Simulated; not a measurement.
# BaCS3 (built on the sites of a database entry of BaCO3): following an unstable mode

Which phase does BaCS3 (built on the sites of a database entry of BaCO3) fall into along its unstable mode, and how much energy does it gain?

Method: DFT PBEsol, scalar-relativistic, plane waves, PAW.

The structure was built from a prototype and need not be the compound's stable phase.

## Step 1: The structure

It takes space group R3m (No. 160, trigonal). Conventional cell: a = 6.478 Å, b = 6.478 Å, c = 9.141 Å, α = 90.00°, β = 90.00°, γ = 120.00°. Nearest to Ba lie 4 C at 3.16 to 3.74 Å and 12 S at 3.24 to 3.63 Å. Nearest to C lie 6 S at 1.71 to 3.60 Å and 4 Ba at 3.16 to 3.74 Å. Nearest to S lie 2 C at 1.71 to 3.60 Å and 4 Ba at 3.24 to 3.63 Å. Farther neighbours and most contacts between anions are not listed.

As a file:

```cif
data_structure
_symmetry_space_group_name_H-M 'R3m:H'
_symmetry_Int_Tables_number 160
_cell_length_a 6.4782
_cell_length_b 6.4782
_cell_length_c 9.1413
_cell_angle_alpha 90.000
_cell_angle_beta 90.000
_cell_angle_gamma 120.000
_cell_volume 332.24
loop_
_atom_site_label
_atom_site_type_symbol
_atom_site_symmetry_multiplicity
_atom_site_Wyckoff_symbol
_atom_site_fract_x
_atom_site_fract_y
_atom_site_fract_z
_atom_site_occupancy
Ba1 Ba 3 a 0.33333 0.66667 0.77238 1
C1 C 3 a 0.33333 0.66667 0.11806 1
S1 S 9 b 0.02836 0.51418 0.11030 1
```

## Step 2: Phonons on a q mesh

The cell comes from relaxations at this level that are not shown. Stability and thermal properties need the whole zone. Linear response on a 2×2×2 q mesh gives force constants as far as a supercell of that size would, and the tensors from the zone-centre run are typed in so that the long-range dipole term is interpolated apart.

Input file input.yaml:

```yaml
crystal:
  lattice:
    - [3.2391003176, 1.8700954403, 3.0470884048]
    - [-3.2391003176, 1.8700954403, 3.0470884048]
    - [0.0, -3.7401908806, 3.0470884048]
  atoms:
    - { symbol: Ba, position: [0.1057154144, 0.1057154144, 0.1057154144] }
    - { symbol: C, position: [0.4513926755, 0.4513926755, 0.4513926755] }
    - { symbol: S, position: [0.1386536028, 0.5961196436, 0.5961196436] }
    - { symbol: S, position: [0.5961196436, 0.1386536028, 0.5961196436] }
    - { symbol: S, position: [0.5961196436, 0.5961196436, 0.1386536028] }
kpoints:
  mp_grid: { grid: [6, 6, 6] }
hamiltonian:
  xc: pbesol
scf:
  occupations: { method: fixed }
output:
  eigenvalues: true
phonons:
  method: dfpt
  qmesh: [2, 2, 2]
  temperatures: { t_max: 1000, t_step: 50 }
  qpath:
    path:
      - [[0.0, 0.0, 0.0], [0.5, 0.5, 0.5], [0.58222208, 0.41777792, 0.5]]
      - [[0.5, -0.41777792, 0.41777792], [0.5, 0.0, 0.0], [0.0, 0.0, 0.0], [0.45888896, -0.45888896, 0.0]]
      - [[0.54111104, 0.0, 0.45888896], [0.5, 0.0, 0.5], [0.0, 0.0, 0.0]]
    npoints: 10
  non_analytic_term:
    high_frequency_dielectric_tensor: [[7.0137, 0.0, 0.0], [0.0, 7.0137, 0.0], [0.0, 0.0, 4.5434]]
    born_effective_charges:
      - { species: Ba, tensor: [[3.0521, 0.0, 0.0], [0.0, 3.0521, 0.0], [0.0, 0.0, 2.6794]] }
      - { species: C, tensor: [[2.8407, 0.0, 0.0], [0.0, 2.8407, 0.0], [0.0, 0.0, -0.963]] }
      - { species: S, tensor: [[-2.3214, -0.6186, 0.1614], [-0.6186, -1.6071, 0.0932], [0.2456, 0.1418, -0.5721]] }
      - { species: S, tensor: [[-2.3214, 0.6186, -0.1614], [0.6186, -1.6071, 0.0932], [-0.2456, 0.1418, -0.5721]] }
      - { species: S, tensor: [[-1.25, 0.0, 0.0], [0.0, -2.6786, -0.1863], [0.0, -0.2836, -0.5721]] }
    source: "zone-centre run at this cell"
```

The run is started by

```sh
$ dft run input.yaml --threads 8 --pin off --max-ram 14336MiB --backend cpu --events-out ev --progress --plain --runs-dir out
```

Numbers of over 12 decimals in the logs are rounded to 6 here.

The log of the run:

```text
Warning: phonons: the dynamical matrix that this run interpolates holds no multipole term above the dipole-dipole one, and a site of this crystal is no centre of inversion, so its interpolated transverse optical and acoustic branches and sound speeds can stay off near Gamma, and the density of states and the thermodynamics with them. What a run solves at a wave vector of phonons.qpoints, Gamma apart, where the deck admits one, is free of this, and under fd what a larger phonons.supercell samples
Engine: dft, aarch64-unknown-linux-gnu
Pseudopotentials: kind: paw
Pseudopotential: Ba, paw, valence charge 10, recommended cutoff 420 eV (normal), Ba.paw
Pseudopotential: C, paw, valence charge 4, recommended cutoff 420 eV (normal), C.paw
Pseudopotential: S, paw, valence charge 6, recommended cutoff 420 eV (normal), S.paw
Functional definition: PBEsol
  exchange = pbesol_x
  correlation = pbesol_c
Crystal: 5 atoms, lattice volume = 110.745 Å³
Basis set: ecut = 420 eV, 2165 PW (Γ), exchange–correlation on 72×72×72 points (8 copies of the dense FFT grid, shifted against one another)
Bands: 21, of which v1, the nominal top of the filled ones, is band 16 counted from 1 (15 counted from 0)
Symmetry: 6 space group operations
k-points: 32 of 216 (time reversal used)
Non-local potential: Ba, projectors of the file, l = 0: 3, l = 1: 2, l = 2: 2, l = 3: 2
Non-local potential: C, projectors of the file, l = 0: 2, l = 1: 2, l = 2: 1
Non-local potential: S, projectors of the file, l = 0: 2, l = 1: 2, l = 2: 2
PAW form: soft (Blöchl's): semilocal exchange-correlation on the pseudo side does not see the compensation charge
PAW frozen core: Ba, regenerated for the run's functional, and the local potential with it (the file was generated under x = pbe(κ = 0.804, μ = 0.219515), c = pbe(β = 0.066725))
PAW frozen core: C, regenerated for the run's functional, and the local potential with it (the file was generated under x = pbe(κ = 0.804, μ = 0.219515), c = pbe(β = 0.066725))
PAW frozen core: S, regenerated for the run's functional, and the local potential with it (the file was generated under x = pbe(κ = 0.804, μ = 0.219515), c = pbe(β = 0.066725))
PAW one-centre angular grid: Ba, 194 points (default); XC on 64 Gauss nodes
PAW one-centre angular grid: C, 110 points (default); XC on 64 Gauss nodes
PAW one-centre angular grid: S, 110 points (default); XC on 64 Gauss nodes
Initial density: superposition of atomic densities (neutral atoms: chi_scale 0, normalization atom), corrected by the library's trained network
Initial wavefunctions: pseudopotential atomic-orbital guess
Functional: x = pbesol(κ = 0.804, μ = 0.123457), c = pbesol(β = 0.046)
SCF iter   1: F=—  HF=-8767.755930 eV  |F-HF|=—  |Δ(HF+E_count)|=         —  Δρ=5.03e-3  dr2=3.91e-2  ethr=1.77e-3  ⟨swp⟩=4.8  Hψ=3172  notcnv=0  defer=88
preconditioner: auto → Resta (q_TF=auto, 2.218 Å⁻¹)  ε∞=4.1  [insulator: Δε(μ)=0.709 eV  Ē_g=11.006 eV  n_scr=20 (ndim 8)  ℏωp=19.3 eV  f_vac=0.000  ε∞_Penn≈4.1]
SCF iter   2: F=—  HF=-8767.745693 eV  |F-HF|=—  |Δ(HF+E_count)|=   1.02e-2  Δρ=2.19e-3  dr2=8.23e-3  ethr=1.22e-4  ⟨swp⟩=2.5  Hψ=1260  notcnv=0  defer=95
SCF iter   3: F=—  HF=-8767.744741 eV  |F-HF|=—  |Δ(HF+E_count)|=   9.52e-4  Δρ=8.98e-4  dr2=1.16e-3  ethr=2.57e-5  ⟨swp⟩=2.6  Hψ=1012  notcnv=0  defer=95
SCF iter   4: F=—  HF=-8767.744731 eV  |F-HF|=—  |Δ(HF+E_count)|=   9.92e-6  Δρ=2.82e-4  dr2=6.43e-5  ethr=3.61e-6  ⟨swp⟩=2.3  Hψ=1173  notcnv=0  defer=95
SCF iter   5: F=—  HF=-8767.744771 eV  |F-HF|=—  |Δ(HF+E_count)|=   3.96e-5  Δρ=6.18e-5  dr2=8.33e-6  ethr=2.01e-7  ⟨swp⟩=2.7  Hψ=1222  notcnv=0  defer=95
SCF iter   6: F=—  HF=-8767.744771 eV  |F-HF|=—  |Δ(HF+E_count)|=   1.44e-7  Δρ=1.24e-5  dr2=1.90e-7  ethr=2.60e-8  ⟨swp⟩=2.0  Hψ=920  notcnv=0  defer=37
SCF iter   7: F=—  HF=-8767.744773 eV  |F-HF|=—  |Δ(HF+E_count)|=   2.13e-6  Δρ=2.85e-6  dr2=1.17e-8  ethr=5.93e-10  ⟨swp⟩=2.0  Hψ=1061  notcnv=0  defer=34
SCF iter   8: F=—  HF=-8767.744773 eV  |F-HF|=—  |Δ(HF+E_count)|=   1.86e-9  Δρ=5.14e-7  dr2=3.43e-10  ethr=3.66e-11  ⟨swp⟩=2.1  Hψ=1037  notcnv=0  defer=34
SCF iter   9: F=—  HF=-8767.744773 eV  |F-HF|=—  |Δ(HF+E_count)|=  3.04e-10  Δρ=1.03e-7  dr2=1.38e-11  ethr=1.07e-12  ⟨swp⟩=2.4  Hψ=1154  notcnv=0  defer=34
SCF iter  10: F=-8767.744773 eV  HF=-8767.744773 eV  |F-HF|=5.46e-12  |Δ(HF+E_count)|=  1.27e-11  Δρ=1.64e-8  dr2=4.43e-13  ethr=1.00e-12  ⟨swp⟩=11.6  Hψ=4950  notcnv=0
SCF 1 converged in 10 iterations: F = -8767.744773 eV  dr2 = 4.43e-13
  greatest PAW one-centre occupation: 0.954 electrons in one spin orbital (limit 2), on the Ba atom at site 0 (counted from 0), in its partial waves of l = 0
NSCF: frozen V_eff on 32 k-points
NSCF: frozen V_eff on 112 k-points
DFPT response loops at q = (0, 0, 0) (fractional): preconditioner auto → Resta (q_TF=auto, 2.218 Å⁻¹)  ε∞=9.3 (no band partly filled); β = 1.00, the filter's whole step (`scf.mixing.beta` (0.50) is not read by the response loops at its default; to damp them type it under 1.00, their step now; it binds the ground state too); Broyden in place of MSR1
NSCF: frozen V_eff on 224 k-points
DFPT response loops at q = (0, 0, -0.5) (fractional): mixed as the last ones told, above
NSCF: frozen V_eff on 224 k-points
DFPT response loops at q = (0, -0.5, -0.5) (fractional): mixed as the last ones told, above
NSCF: frozen V_eff on 224 k-points
DFPT response loops at q = (-0.5, -0.5, -0.5) (fractional): mixed as the last ones told, above
SCF converged after 10 iterations
Free energy (F): -8767.744773 eV
Harris-Foulkes:  -8767.744773 eV  (|F-HF|=5.46e-12)
Internal energy: -8767.744773 eV  (E = F + TS)
E sigma→0 (E₀):  -8767.744773 eV
Fermi energy:    6.738064 eV
--- Per-component energies (eV) ---
  E_band       = -61.735709
  E_kinetic    = 577.976262
  E_local      = -795.970502  (includes V_loc(G=0)·N_el)
  E_nonlocal   = 171.375471
  E_hartree    = 250.027559
  E_xc         = -502.968505
  E_vxc        = -457.004404  (∫ρ·V_xc dr)
  E_paw        = -6987.925586  (= ΣΔE_a)
  E_vpaw       = -58.167665  (= ΣTr[D̂ρ^β])
  E_aug_tail   = 0.000009  (compensation charges beyond the density's cutoff)
  E_ewald      = -1480.617862
  E_core_change = 0.358382  (= ΣΔE_core)
  E_smearing   = -0.000000  (= −TS)
  E_closure    = 0.000000  (closes the sum)
  Σ components = -8767.744773   (vs F -8767.744773, Δ=0.00e0)
--- Band table (eV; the first three rows and the last of 32) ---
  k-point 0: bands = [... 12 lower, 4.3965, 5.7166, 5.7166, 5.9799, 8.1980, 9.1461, 9.1461, 9.2093, ... 1 higher]
  k-point 1: bands = [... 12 lower, 4.4656, 5.4588, 5.5089, 5.8011, 8.2092, 9.3047, 9.5209, 9.5866, ... 1 higher]
  k-point 2: bands = [... 12 lower, 4.3327, 5.2011, 5.2073, 5.4512, 8.3919, 9.7316, 10.3059, 10.5838, ... 1 higher]
  k-point 31: bands = [... 12 lower, 4.8288, 6.2056, 6.2056, 6.7381, 7.4291, 9.3914, 10.9079, 10.9079, ... 1 higher]
--- Phonons (Γ-DFPT): 6 representative perturbations + reference (Σ response iterations 18) ---
  ASR residual: 1.946e-5 → 0.000e0 eV/Å²; symmetrization residual: 1.301e-6 eV/Å²
  ASR residual per site (eV/Å²): 4.04e-6 3.29e-6 1.89e-5 1.89e-5 1.95e-5
  Γ frequencies (cm⁻¹): 0.00 0.00 0.00 54.47 107.61 107.61 123.20 123.20 129.47 300.90 300.90 489.26 524.55 906.23 906.23
--- Phonons (arbitrary-q DFPT): 4 irreducible q on the 2×2×2 mesh ---
  q = [0.0000, 0.0000, 0.0000] (star 1, of the zone-centre solve; hermiticity 8.57e-8, symmetrization 6.47e-10): -0.00 -0.00 -0.00 54.47 107.61 107.61 123.20 123.20 129.47 300.90 300.90 489.26 524.55 906.23 906.23
  q = [0.0000, 0.0000, -0.5000] (star 3, 12 solved perturbations in 948 linear systems a pass and spin channel, the states on 112 of 216 k-point pairs; hermiticity 6.76e-8, symmetrization 2.37e-14): 41.12 41.41 77.31 91.62 105.10 111.83 128.26 141.08 156.56 295.25 311.81 486.15 518.52 891.90 934.21
  q = [0.0000, -0.5000, -0.5000] (star 3, 9 solved perturbations in 876 linear systems a pass and spin channel, the states on 112 of 216 k-point pairs; hermiticity 5.25e-8, symmetrization 2.33e-12): 35.17 47.30 67.27 83.11 111.84 112.84 117.08 151.37 152.48 291.39 316.40 489.39 517.42 921.54 923.24
  q = [-0.5000, -0.5000, -0.5000] (star 1, 6 solved perturbations in 380 linear systems a pass and spin channel, the states on 112 of 216 k-point pairs; hermiticity 4.84e-8, symmetrization 5.61e-9): -54.93 -54.93 49.01 80.04 80.04 110.19 129.42 129.42 151.96 301.28 301.28 498.43 522.62 942.65 942.65
  sum rule: each row above includes the acoustic sum rule's correction from the zone centre's row sums; it moved no ω² by more than (0.42 cm⁻¹)²
  mesh force constants: q→R imaginary residual 0.00e0; ASR residual 1.946e-5 → 0.000e0 eV/Å²; symmetrization residual 4.263e-14 eV/Å²
  interpolated dispersion: 74 rows × 15 modes
  density of states and harmonic sums: on the 14×14×14 q-mesh, interpolated from the force constants of a 2×2×2 supercell (with the dipole–dipole term of supplied tensors)
  largest difference from the sums on the solved wave vectors: F 1.20e-1 eV, S 1.57e-4 and C_V 3.74e-5 eV/K
  zero-point energy: 0.267076 eV/cell   skipped modes (ω ≤ 0): 70, of them read as no rigid motion or as one in doubt: 67 (1.895e-1 modes/cell left out, lowest -54.93 cm⁻¹)   left out of the sums: 1.27e-2 of the cell's modes: C_V's classical limit lies that fraction below 3 k_B per atom; for a crystal, a wire or a layer, F and S can be off by more, and a phonons.interpolated_qmesh denser along its periods is the remedy for the sampling
```

Elapsed: 2.3 min, on 8 threads of Arm Neoverse N1, shared host; peak memory 1.1 GiB; 17 min of CPU time.

This step gave:

| Quantity | Value |
| --- | --- |
| gap on the k-mesh | 0.6910 eV |
| volume per atom | 22.15 Å³ |
| sum-rule residual before enforcement | 1.95e-5 eV/Å² |
| lowest frequency on the path | -54.93 cm⁻¹ |
| point group | 3m |
| highest frequency on the path or at a solved wavevector | 942.6 cm⁻¹ |
| highest optical mode at the zone centre (no LO-TO term) | 906.2 cm⁻¹ |
| lowest optical zone-centre mode | 54.47 cm⁻¹ |
| lowest mode on the q mesh (acoustic modes at Γ apart) | -54.93 cm⁻¹ |

Frequencies (cm⁻¹) solved at each irreducible wavevector; negative means imaginary. Frequencies by wavevector, by row:

| q in reciprocal lattice units | star | mode 1 | mode 2 | mode 3 | mode 4 | mode 13 | mode 14 | mode 15 |
| --- | --- | --- | --- | --- | --- | --- | --- | --- |
| 0 0 0 | 1 | 0 | 0 | 0 | 54.5 | 524.5 | 906.2 | 906.2 |
| 0 0 -0.5 | 3 | 41.1 | 41.4 | 77.3 | 91.6 | 518.5 | 891.9 | 934.2 |
| 0 -0.5 -0.5 | 3 | 35.2 | 47.3 | 67.3 | 83.1 | 517.4 | 921.5 | 923.2 |
| -0.5 -0.5 -0.5 | 1 | -54.9 | -54.9 | 49 | 80 | 522.6 | 942.6 | 942.6 |

Interpolated from a 2×2×2 q mesh, with the LO-TO term (at Γ the limit along the path; where Γ stands inside the path, tables give the limit on arrival). Phonon branches along the path, in cm⁻¹:

| point | branch 1 | branch 2 | branch 3 | branch 4 | branch 12 | branch 13 | branch 14 | branch 15 |
| --- | --- | --- | --- | --- | --- | --- | --- | --- |
| Γ | 0 | 0 | 0 | 108 | 492 | 528 | 906 | 906 |
| halfway | 29 | 29 | 58 | 94 | 494 | 526 | 923 | 923 |
| T | -55 | -55 | 49 | 80 | 498 | 523 | 943 | 943 |
| halfway | -54 | -51 | 49 | 80 | 498 | 522 | 942 | 942 |
| H2 | -51 | -40 | 49 | 80 | 497 | 522 | 939 | 940 |
| jump to H0 | -51 | -40 | 49 | 80 | 497 | 522 | 939 | 940 |
| halfway | 42 | 53 | 71 | 84 | 488 | 517 | 915 | 925 |
| L | 41 | 41 | 77 | 92 | 486 | 518 | 892 | 934 |
| halfway | 27 | 32 | 66 | 72 | 488 | 522 | 899 | 934 |
| Γ | 0 | 0 | 0 | 64 | 490 | 525 | 906 | 934 |
| halfway | 21 | 54 | 68 | 77 | 486 | 519 | 901 | 930 |
| S0 | 36 | 48 | 69 | 83 | 489 | 517 | 920 | 924 |
| jump to S2 | 36 | 48 | 69 | 83 | 489 | 517 | 920 | 924 |
| halfway | 36 | 48 | 68 | 83 | 489 | 517 | 921 | 923 |
| F | 35 | 47 | 67 | 83 | 489 | 517 | 922 | 923 |
| halfway | 43 | 43 | 67 | 89 | 490 | 522 | 914 | 921 |
| Γ | 0 | 0 | 0 | 77 | 490 | 526 | 906 | 924 |

Symmetry leaves 4 wavevectors to solve. The lowest mode among them, the acoustic zeros apart, lies at q = (-0.5, -0.5, -0.5) and is imaginary, 54.9i cm⁻¹, so the energy falls along it.

## Step 3: The mode frozen in, largest atomic shift 0 Å

The mode followed lies at q = (-0.5, -0.5, -0.5) with frequency 54.9i cm⁻¹ and is 2-fold degenerate, the softest among the wavevectors solved. At small amplitude the distorted cell has space group no. 9 by a symmetry search on the positions. The undistorted cell that holds it gives the zero of energy on the same k mesh.

System of this step: BaCS3 (built on the sites of a database entry of BaCO3). Symmetry: R3m, No. 160, trigonal system. Conventional cell: a = 6.478 Å, b = 6.478 Å, c = 9.141 Å, α = 90.00°, β = 90.00°, γ = 120.00°. Ba has 4 C at 3.16 to 3.74 Å and 12 S at 3.24 to 3.63 Å nearest. C has 6 S at 1.71 to 3.60 Å and 4 Ba at 3.16 to 3.74 Å nearest. S has 2 C at 1.71 to 3.60 Å and 4 Ba at 3.24 to 3.63 Å nearest. Farther neighbours and most contacts between anions are not listed.

Input file input.yaml:

```yaml
crystal:
  lattice:
    - [6.4782006351, 0.0, 0.0]
    - [3.2391003176, 5.6102863208, 0.0]
    - [0.0, 3.7401908806, 6.0941768097]
  atoms:
    - { symbol: Ba, position: [0.0528577072, 0.8942845856, 0.1585731216] }
    - { symbol: Ba, position: [0.5528577072, 0.8942845856, 0.6585731216] }
    - { symbol: C, position: [0.2256963377, 0.5486073245, 0.6770890132] }
    - { symbol: C, position: [0.7256963377, 0.5486073245, 0.1770890132] }
    - { symbol: S, position: [0.0693268014, 0.4038803564, 0.665446445] }
    - { symbol: S, position: [0.5693268014, 0.4038803564, 0.165446445] }
    - { symbol: S, position: [0.5267928422, 0.4038803564, 0.665446445] }
    - { symbol: S, position: [0.0267928422, 0.4038803564, 0.165446445] }
    - { symbol: S, position: [0.0693268014, 0.8613463972, 0.665446445] }
    - { symbol: S, position: [0.5693268014, 0.8613463972, 0.165446445] }
kpoints:
  mp_grid: { grid: [6, 6, 6] }
hamiltonian:
  xc: pbesol
scf:
  occupations: { method: gaussian, width: 0.02 }
output:
  forces: true
  stress: true
  eigenvalues: true
```

The log of the run:

```text
[...]
Crystal: 10 atoms, lattice volume = 221.490 Å³
Basis set: ecut = 420 eV, 4323 PW (Γ), exchange–correlation on 90×90×96 points (8 copies of the dense FFT grid, shifted against one another)
Bands: 42, of which v1, the nominal top of the filled ones, is band 32 counted from 1 (31 counted from 0)
Symmetry: 12 space group operations
[...]
k-point 0: bands = [... 28 lower, 5.9798, 6.2054, 6.2054, 6.7379, 7.4291, 8.1979, 9.1461, 9.1461, ... 4 higher]
  k-point 1: bands = [... 28 lower, 5.9978, 5.9978, 6.0242, 6.6793, 7.5332, 7.9728, 9.2388, 9.3085, ... 4 higher]
  k-point 2: bands = [... 28 lower, 5.5905, 5.5905, 6.1494, 6.5259, 7.6503, 7.6807, 9.2910, 9.3903, ... 4 higher]
  k-point 31: bands = [... 28 lower, 5.1671, 5.1671, 5.7194, 5.7194, 8.3911, 8.3911, 10.8554, 10.8554, ... 4 higher]
[key lines of the parts left out:]
SCF converged after 7 iterations
Free energy (F): -17535.489845 eV
Fermi energy:    7.083520 eV
P = ⅓ Tr σ = -0.0020 GPa (-0.020 kbar)
```

Wall time 6.2 s (8 threads); peak memory 0.85 GiB.

Numbers from this step:

```yaml
pressure: -0.001967 GPa
gap_on_the_k_mesh: 0.6912 eV
energy_from_the_undistorted_cell: 0 meV/atom
```

At this level the gap is 0.69 eV on the k-mesh of the self-consistent run, which can miss the band edges.

## Step 4: The mode frozen in, largest atomic shift 0.32 Å

The atoms are moved along the unstable eigenvector, the largest shift by 0.32 Å, with the cell fixed.

Input file input.yaml:

```yaml
crystal:
  lattice:
    - [6.4782006351, 0.0, 0.0]
    - [3.2391003176, 5.6102863208, 0.0]
    - [0.0, 3.7401908806, 6.0941768097]
  atoms:
    - { symbol: Ba, position: [0.0318092463, 0.9153330465, 0.1585731216] }
    - { symbol: Ba, position: [0.5739061681, 0.8732361247, 0.6585731216] }
    - { symbol: C, position: [0.2577469431, 0.5165567192, 0.6770890132] }
    - { symbol: C, position: [0.6936457324, 0.5806579299, 0.1770890132] }
    - { symbol: S, position: [0.0985247198, 0.374682438, 0.665446445] }
    - { symbol: S, position: [0.5401288829, 0.4330782748, 0.165446445] }
    - { symbol: S, position: [0.5730877811, 0.3461698849, 0.7053745308] }
    - { symbol: S, position: [-0.0195020967, 0.4615908279, 0.1255183592] }
    - { symbol: S, position: [0.0871091871, 0.8549795441, 0.6255183592] }
    - { symbol: S, position: [0.5515444156, 0.8677132503, 0.2053745308] }
kpoints:
  mp_grid: { grid: [6, 6, 6] }
hamiltonian:
  xc: pbesol
scf:
  occupations: { method: gaussian, width: 0.02 }
output:
  forces: true
  stress: true
  eigenvalues: true
```

The log of the run:

```text
[...]
Crystal: 10 atoms, lattice volume = 221.490 Å³
Basis set: ecut = 420 eV, 4323 PW (Γ), exchange–correlation on 90×90×96 points (8 copies of the dense FFT grid, shifted against one another)
Bands: 42, of which v1, the nominal top of the filled ones, is band 32 counted from 1 (31 counted from 0)
Symmetry: 2 space group operations
[...]
k-points: 68 of 216 (time reversal used)
[...]
k-point 0: bands = [... 28 lower, 5.8520, 5.8859, 6.0568, 6.4751, 7.5371, 8.2722, 9.0754, 9.3161, ... 5 higher]
  k-point 1: bands = [... 28 lower, 5.7766, 5.7863, 6.0390, 6.4471, 7.6235, 8.0667, 9.1378, 9.2640, ... 5 higher]
  k-point 2: bands = [... 28 lower, 5.5450, 5.5621, 6.1055, 6.3635, 7.7347, 7.7947, 9.2197, 9.2940, ... 5 higher]
  k-point 67: bands = [... 28 lower, 5.1755, 5.2439, 5.2451, 6.0567, 7.9560, 8.5364, 9.9890, 10.0507, ... 5 higher]
[key lines of the parts left out:]
SCF converged after 8 iterations
Free energy (F): -17535.530308 eV
Fermi energy:    7.006119 eV
P = ⅓ Tr σ = -0.3664 GPa (-3.664 kbar)
```

The job ended after 13 s (8 threads; peak memory 0.95 GiB).

This step gave:

* pressure: -0.3664 GPa
* gap on the k-mesh: 1.062 eV
* energy from the undistorted cell: -4.046 meV/atom

The energy, extrapolated to zero smearing, is -4.05 meV/atom against the undistorted cell.

The run ends at a pressure of -0.37 GPa, with forces up to 0.42 eV/Å.

(Continued in part 2 of 2.)

[Logs are printed without paths, hosts, clocks, repeated set-up lines and the standing remarks that a program may print on its own settings, such as how far it seeks lower states.]

[Hosts, paths, dates, database ids (printed as entryN), source tags and the programs' standing remarks are cut or masked in the printed files.]
